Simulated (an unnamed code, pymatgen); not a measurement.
**Nb₂TlSe₄: calculated diffraction lines**

Space group P3m1 (no. 156), a = 3.4962 Å, c = 16.2488 Å.

```
site  atom    x    y       z
  1a    Tl    0    0  0.0153
  1c    Nb  2/3  1/3  0.7173
  1a    Nb    0    0  0.2938
  1a    Se    0    0  0.8200
  1c    Se  2/3  1/3  0.1907
  1c    Se  2/3  1/3  0.3957
  1a    Se    0    0  0.6157
```

A made-up structure: cell and coordinates come from a PBE relaxation of a made-up starting structure.

Give the powder pattern for neutrons of λ = 1.909 Å, 2θ from 5° to 70° (lines of intensity 0.5 or more; isotropic B of 0.48 Å² (Tl), 0.59 Å² (Nb) and 0.61 Å² (Se)).

```tsv
2θ (°)	d (Å)	I	hkl
13.494	8.1244	25.2	002
20.300	5.4163	9.4	003
34.161	3.2498	18.0	005
36.751	3.0278	61.9	100
37.407	2.9766	20.9	101
39.318	2.8372	12.5	102
41.275	2.7081	2.2	006
42.342	2.6429	37.0	103
46.305	2.4277	100.0	104
48.560	2.3213	3.8	007
51.045	2.2153	41.9	015
56.441	2.0185	68.5	106
62.414	1.8422	8.0	017
63.833	1.8054	7.7	009
66.188	1.7481	81.4	110
67.906	1.7090	7.2	112
68.927	1.6867	3.5	108
```

The strongest lines are 104 at 46.30°, 110 at 66.19° and 106 at 56.44°. These are simulated lines (pymatgen; kinematic powder neutron diffraction, constant wavelength, bound coherent scattering lengths of natural elements, Lorentz factor 1/(sin² θ cos θ), nuclear scattering alone). In this Laue class inequivalent planes fall at the same angle; a line is named by one strong member, which may differ between radiations.

Measured cost of the runs behind these results (Nb2TlSe4), all on 4 threads of Arm Neoverse V2, shared host:

| program | run | level | atoms | k-mesh | cutoff | wall time |
| --- | --- | --- | --- | --- | --- | --- |
| pymatgen | neutron powder pattern | – | – | – | – | 1.3 s |
| unnamed code | cell relaxation | PBE | 7 | 9×9×2 | 420 eV | 69 s |

[Logs are printed without paths, hosts, clocks, repeated set-up lines and the standing remarks that a program may print on its own settings, such as how far it seeks lower states.]

[A formula made up here can match a known compound.]
